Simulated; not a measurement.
# A breaking trace: (SiH2)4 chain with methylene thiolate ends, between Au (111) faces with adatoms, part 3 of 4

When does the contact break, and what does it conduct before?

DFT PBE, plane waves, PAW; transmission of a junction between electrodes (the session's first sound run).

So far, conductance of the junction (G₀): step 2 (transmission, displacement 0 Å) 0.00332; step 4 (displacement 0.5 Å) 0.0100.

## (5) Relaxing the junction, displacement 1 Å

This step: DFT PBE, plane waves, PAW; relaxation of a junction, electrodes held but for their tips.

The electrodes are moved to a displacement of 1.0 Å, starting from the last relaxed geometry, with the added length put in thirds behind each tip atom and into one gap between the tips; the free atoms then relax.

The cell differs from the one that the last finished run ended in (c 27.486 → 27.986 Å).

Input file input.yaml:

```yaml
crystal:
  lattice:
    - [8.8246926292, 0.0, 0.0]
    - [4.4123463146, 7.6424079975, 0.0]
    - [0.0, 0.0, 27.9856950113]
  atoms:
    - { symbol: Au, position: [0.833333333, 0.833333333, 0.0] }
    - { symbol: Au, position: [0.833333333, 0.166666667, 0.0] }
    - { symbol: Au, position: [0.833333333, 0.5, 0.0] }
    - { symbol: Au, position: [0.166666667, 0.833333333, 0.0] }
    - { symbol: Au, position: [0.166666667, 0.166666667, 0.0] }
    - { symbol: Au, position: [0.166666667, 0.5, 0.0] }
    - { symbol: Au, position: [0.5, 0.833333333, 0.0] }
    - { symbol: Au, position: [0.5, 0.166666667, 0.0] }
    - { symbol: Au, position: [0.5, 0.5, 0.0] }
    - { symbol: Au, position: [0.944444444, 0.944444444, 0.0858216] }
    - { symbol: Au, position: [0.944444444, 0.277777778, 0.0858216] }
    - { symbol: Au, position: [0.944444444, 0.611111111, 0.0858216] }
    - { symbol: Au, position: [0.277777778, 0.944444444, 0.0858216] }
    - { symbol: Au, position: [0.277777778, 0.277777778, 0.0858216] }
    - { symbol: Au, position: [0.277777778, 0.611111111, 0.0858216] }
    - { symbol: Au, position: [0.611111111, 0.944444444, 0.0858216] }
    - { symbol: Au, position: [0.611111111, 0.277777778, 0.0858216] }
    - { symbol: Au, position: [0.611111111, 0.611111111, 0.0858216] }
    - { symbol: Au, position: [0.055555556, 0.055555556, 0.171643199] }
    - { symbol: Au, position: [0.055555556, 0.388888889, 0.171643199] }
    - { symbol: Au, position: [0.055555556, 0.722222222, 0.171643199] }
    - { symbol: Au, position: [0.388888889, 0.055555556, 0.171643199] }
    - { symbol: Au, position: [0.388888889, 0.388888889, 0.171643199] }
    - { symbol: Au, position: [0.388888889, 0.722222222, 0.171643199] }
    - { symbol: Au, position: [0.722222222, 0.055555556, 0.171643199] }
    - { symbol: Au, position: [0.722222222, 0.388888889, 0.171643199] }
    - { symbol: Au, position: [0.722222222, 0.722222222, 0.171643199] }
    - { symbol: Au, position: [0.493194052, 0.505387075, 0.255993572] }
    - { symbol: S, position: [0.916495613, 0.027470224, 0.253261261] }
    - { symbol: C, position: [0.88730189, 0.196369012, 0.303564073] }
    - { symbol: Si, position: [0.68207322, 0.285583798, 0.342420695] }
    - { symbol: Si, position: [0.730635144, 0.357343922, 0.421804568] }
    - { symbol: Si, position: [0.576112857, 0.333303722, 0.488548828] }
    - { symbol: Si, position: [0.620132898, 0.451509052, 0.560864618] }
    - { symbol: C, position: [0.528055537, 0.411893058, 0.618665243] }
    - { symbol: S, position: [0.562656783, 0.538744795, 0.665029805] }
    - { symbol: H, position: [0.002712938, 0.130331763, 0.326950152] }
    - { symbol: H, position: [0.892203799, 0.304802267, 0.279880066] }
    - { symbol: H, position: [0.607261841, 0.166898395, 0.341653448] }
    - { symbol: H, position: [0.527931633, 0.473210548, 0.325095007] }
    - { symbol: H, position: [0.701108971, 0.539696507, 0.418418133] }
    - { symbol: H, position: [0.923012979, 0.239713887, 0.430481063] }
    - { symbol: H, position: [0.636111465, 0.142337024, 0.493631913] }
    - { symbol: H, position: [0.385188211, 0.423950389, 0.476279698] }
    - { symbol: H, position: [0.812979916, 0.377226723, 0.566687847] }
    - { symbol: H, position: [0.53763213, 0.644326419, 0.552610176] }
    - { symbol: H, position: [0.388486711, 0.455107301, 0.614894815] }
    - { symbol: H, position: [0.598600717, 0.271731984, 0.627231883] }
    - { symbol: Au, position: [0.500487718, 0.492147231, 0.742168179] }
    - { symbol: Au, position: [0.277777778, 0.277777778, 0.828356801] }
    - { symbol: Au, position: [0.277777778, 0.611111111, 0.828356801] }
    - { symbol: Au, position: [0.277777778, 0.944444444, 0.828356801] }
    - { symbol: Au, position: [0.611111111, 0.277777778, 0.828356801] }
    - { symbol: Au, position: [0.611111111, 0.611111111, 0.828356801] }
    - { symbol: Au, position: [0.611111111, 0.944444444, 0.828356801] }
    - { symbol: Au, position: [0.944444444, 0.277777778, 0.828356801] }
    - { symbol: Au, position: [0.944444444, 0.611111111, 0.828356801] }
    - { symbol: Au, position: [0.944444444, 0.944444444, 0.828356801] }
    - { symbol: Au, position: [0.388888889, 0.388888889, 0.9141784] }
    - { symbol: Au, position: [0.388888889, 0.722222222, 0.9141784] }
    - { symbol: Au, position: [0.388888889, 0.055555556, 0.9141784] }
    - { symbol: Au, position: [0.722222222, 0.388888889, 0.9141784] }
    - { symbol: Au, position: [0.722222222, 0.722222222, 0.9141784] }
    - { symbol: Au, position: [0.722222222, 0.055555556, 0.9141784] }
    - { symbol: Au, position: [0.055555556, 0.388888889, 0.9141784] }
    - { symbol: Au, position: [0.055555556, 0.722222222, 0.9141784] }
    - { symbol: Au, position: [0.055555556, 0.055555556, 0.9141784] }
kpoints:
  mp_grid: { grid: [2, 2, 1] }
scf:
  occupations: { method: fermi_dirac, width: 0.1 }
hamiltonian:
  xc: pbe
relax:
  constraints:
    - { sites: [0, 1, 2, 3, 4, 5, 6, 7, 8, 9, 10, 11, 12, 13, 14, 15, 16, 17, 18, 19, 20, 21, 22, 23, 24, 25, 26, 49, 50, 51, 52, 53, 54, 55, 56, 57, 58, 59, 60, 61, 62, 63, 64, 65, 66] }
  f_tol: 0.05
  max_steps: 45
```

Started as:

```console
> dft run input.yaml --threads 16 --pin off --max-ram 61440MiB --backend cuda --events-out ev --progress --plain --runs-dir out --max-vram 78GiB
```

Numbers of over 12 decimals in the logs are rounded to 6 here.

The program printed:

```text
[...]
Crystal: 67 atoms, lattice volume = 1887.408 Å³
Basis set: ecut = 420 eV, 36891 PW (Γ), exchange–correlation on 120×120×384 points (8 copies of the dense FFT grid, shifted against one another)
Bands: 565, of which v1, the nominal top of the filled ones, is band 471 counted from 1 (470 counted from 0)
Symmetry: 1 space group operations
[...]
k-points: 4
[...]
- { symbol: H, position: [0.637381, 0.143494, 0.491796] }
    - { symbol: H, position: [0.388345, 0.426279, 0.475720] }
    - { symbol: H, position: [0.817806, 0.370191, 0.567533] }
    - { symbol: H, position: [0.544238, 0.639528, 0.554366] }
    - { symbol: H, position: [0.391117, 0.453661, 0.615825] }
    - { symbol: H, position: [0.598511, 0.265097, 0.627246] }
[...]
- { symbol: Au, position: [0.722222, 0.055555556, 0.9141784] }
    - { symbol: Au, position: [0.055556, 0.388889, 0.9141784] }
    - { symbol: Au, position: [0.055556, 0.722222, 0.9141784] }
    - { symbol: Au, position: [0.055556, 0.055555556, 0.9141784] }
[key lines of the parts left out:]
SCF converged after 8 iterations
```

Run time: 6.8 s. Hardware: 1 × NVIDIA GB200 with 16 threads of Arm Neoverse V2, shared host; peak memory 1.7 GiB.

Relaxation path:

```
step  energy less that of the first step (eV)  largest force component (eV/Å)
   1                                   0.0000                          2.1818
   2                                  -0.3401                          0.9746
   3                                  -0.4177                          0.2509
   4                                  -0.4265                          0.1089
   5                                  -0.4285                          0.0444
```

The atoms that moved most (Å):

```
atom      dx      dy      dz  length
 H40   0.005  -0.130  -0.307   0.333
 H37   0.000  -0.077  -0.229   0.242
 C30   0.002  -0.038  -0.200   0.204
 H39   0.016  -0.081  -0.164   0.184
Si31   0.006  -0.063  -0.163   0.175
Au28   0.008  -0.007  -0.165   0.165
 H41  -0.018  -0.029  -0.159   0.163
 H42  -0.015  -0.019  -0.142   0.144
```

By hand: the energy changes by +0.2711 eV over 0.50 Å, a mean force of 0.542 eV/Å × 1.602 = 0.87 nN, on the relaxations' thin mesh.

The largest force component on a free atom ends at 0.044 eV/Å, under the limit of 0.05. 

## (6) Transmission, displacement 1 Å

This step: DFT PBE, plane waves, PAW; transmission of a junction between electrodes.

The transmission is computed for this geometry in the same way.

Edit input.yaml of step 5 so:

```diff
@@ -33,24 +33,24 @@
     - { symbol: Au, position: [0.722222222, 0.722222222, 0.171643199] }
-    - { symbol: Au, position: [0.493194052, 0.505387075, 0.255993572] }
-    - { symbol: S, position: [0.916495613, 0.027470224, 0.253261261] }
-    - { symbol: C, position: [0.88730189, 0.196369012, 0.303564073] }
-    - { symbol: Si, position: [0.68207322, 0.285583798, 0.342420695] }
-    - { symbol: Si, position: [0.730635144, 0.357343922, 0.421804568] }
-    - { symbol: Si, position: [0.576112857, 0.333303722, 0.488548828] }
-    - { symbol: Si, position: [0.620132898, 0.451509052, 0.560864618] }
-    - { symbol: C, position: [0.528055537, 0.411893058, 0.618665243] }
-    - { symbol: S, position: [0.562656783, 0.538744795, 0.665029805] }
-    - { symbol: H, position: [0.002712938, 0.130331763, 0.326950152] }
-    - { symbol: H, position: [0.892203799, 0.304802267, 0.279880066] }
-    - { symbol: H, position: [0.607261841, 0.166898395, 0.341653448] }
-    - { symbol: H, position: [0.527931633, 0.473210548, 0.325095007] }
-    - { symbol: H, position: [0.701108971, 0.539696507, 0.418418133] }
-    - { symbol: H, position: [0.923012979, 0.239713887, 0.430481063] }
-    - { symbol: H, position: [0.636111465, 0.142337024, 0.493631913] }
-    - { symbol: H, position: [0.385188211, 0.423950389, 0.476279698] }
-    - { symbol: H, position: [0.812979916, 0.377226723, 0.566687847] }
-    - { symbol: H, position: [0.53763213, 0.644326419, 0.552610176] }
-    - { symbol: H, position: [0.388486711, 0.455107301, 0.614894815] }
-    - { symbol: H, position: [0.598600717, 0.271731984, 0.627231883] }
-    - { symbol: Au, position: [0.500487718, 0.492147231, 0.742168179] }
+    - { symbol: Au, position: [0.4945155473, 0.5045309461, 0.2501049479] }
+    - { symbol: S, position: [0.91411711, 0.0324545178, 0.2490686825] }
+    - { symbol: C, position: [0.8900726227, 0.191380929, 0.2964020061] }
+    - { symbol: Si, position: [0.6868974422, 0.2773137398, 0.3365909383] }
+    - { symbol: Si, position: [0.7296654567, 0.3541020117, 0.4171948547] }
+    - { symbol: Si, position: [0.5802078007, 0.3339668205, 0.4869812483] }
+    - { symbol: Si, position: [0.6248573888, 0.4465348376, 0.5615867591] }
+    - { symbol: C, position: [0.5317250533, 0.4059666596, 0.6196062894] }
+    - { symbol: S, position: [0.5711010369, 0.5246396545, 0.6679432243] }
+    - { symbol: H, position: [0.007736946, 0.1202070422, 0.3187751609] }
+    - { symbol: H, position: [0.8940422305, 0.3031708724, 0.2804742033] }
+    - { symbol: H, position: [0.6143236956, 0.1562941007, 0.335780377] }
+    - { symbol: H, position: [0.5369438926, 0.4562126925, 0.3141217726] }
+    - { symbol: H, position: [0.7009691519, 0.5359457133, 0.4127250605] }
+    - { symbol: H, position: [0.9225039374, 0.2372316786, 0.4254056466] }
+    - { symbol: H, position: [0.6373808853, 0.1434943681, 0.4917963916] }
+    - { symbol: H, position: [0.3883450574, 0.4262790612, 0.4757195717] }
+    - { symbol: H, position: [0.8178063998, 0.3701911428, 0.5675330183] }
+    - { symbol: H, position: [0.544237956, 0.6395275278, 0.5543655757] }
+    - { symbol: H, position: [0.391116646, 0.4536614606, 0.6158247507] }
+    - { symbol: H, position: [0.5985107932, 0.2650974107, 0.6272463994] }
+    - { symbol: Au, position: [0.5039481249, 0.487923286, 0.7464601516] }
     - { symbol: Au, position: [0.277777778, 0.277777778, 0.828356801] }
@@ -74,3 +74,3 @@
 kpoints:
-  mp_grid: { grid: [2, 2, 1] }
+  mp_grid: { grid: [4, 4, 1] }
 scf:
@@ -79,6 +79,10 @@
   xc: pbe
-relax:
-  constraints:
-    - { sites: [0, 1, 2, 3, 4, 5, 6, 7, 8, 9, 10, 11, 12, 13, 14, 15, 16, 17, 18, 19, 20, 21, 22, 23, 24, 25, 26, 49, 50, 51, 52, 53, 54, 55, 56, 57, 58, 59, 60, 61, 62, 63, 64, 65, 66] }
-  f_tol: 0.05
-  max_steps: 45
+output:
+  transmission:
+    leads: [[58, 8]]
+    e_range: [-0.42, 0.42]
+    de: 0.035
+    kmesh: [4, 4]
+  write_potential: true
+  write_density: true
+  volumetric_format: npy
```

The program printed:

```text
[...]
Crystal: 67 atoms, lattice volume = 1887.408 Å³
Basis set: ecut = 420 eV, 36891 PW (Γ)
Bands: 565, of which v1, the nominal top of the filled ones, is band 471 counted from 1 (470 counted from 0)
Symmetry: 1 space group operations
[...]
k-points: 10 of 16 (time reversal used)
[...]
transmission: 123 of 410 steps passed
[...]
SCF converged after 11 iterations
[...]
--- Transmission ---
  basis      : 595 plane waves across, 41 finite elements along
  points     : 10, standing for a mesh of 4 x 4
  on the GPU : 10 of these points
[...]
filled         : 39.2 meV under the level at which it is neutral
    channels       : 7.687500e0 a spin
[...]
junction   : crystal 0 to crystal 0, 0.50 to 26.09 Å
    transmission   : 9.779780e-3 a spin
[...]
resistance     : 8.6793e-1 Ω µm² beyond half of each lead's own
```

It took 2.6 min on 1 × NVIDIA GB200 with 16 threads; peak memory 10 GiB; 20 min of CPU time.

The transmission, one spin by energy, zero at the Fermi level:

```
energy (eV)  transmission, one spin
     -0.420                   0.014
     -0.385                  0.0131
     -0.350                  0.0123
     -0.315                  0.0119
     -0.245                  0.0118
     -0.210                  0.0131
     -0.175                  0.0208
     -0.140                  0.0167
     -0.105                  0.0108
     -0.070                  0.0101
     -0.035                 0.00981
      0.000                 0.00978
      0.035                 0.00985
      0.070                 0.00995
      0.105                  0.0101
      0.140                  0.0103
      0.175                  0.0106
      0.210                  0.0108
      0.245                  0.0109
      0.315                  0.0185
      0.350                  0.0301
      0.385                  0.0328
      0.420                  0.0140
```

The conductance is 0.0100 G₀. The conductance is 1.00 times that of the last run that gave one. The lead's Hamiltonian steps by 57.7 meV, which the program calls too much for a lead. The largest term of the program's error estimate is 32 %, from the k-mesh.

[end of part 3 of 4]

[Logs are printed without paths, hosts, clocks, repeated set-up lines and the standing remarks that a program may print on its own settings, such as how far it seeks lower states.]

[Hosts, paths, dates, database ids (printed as entryN), source tags and the programs' standing remarks are cut or masked in the printed files.]
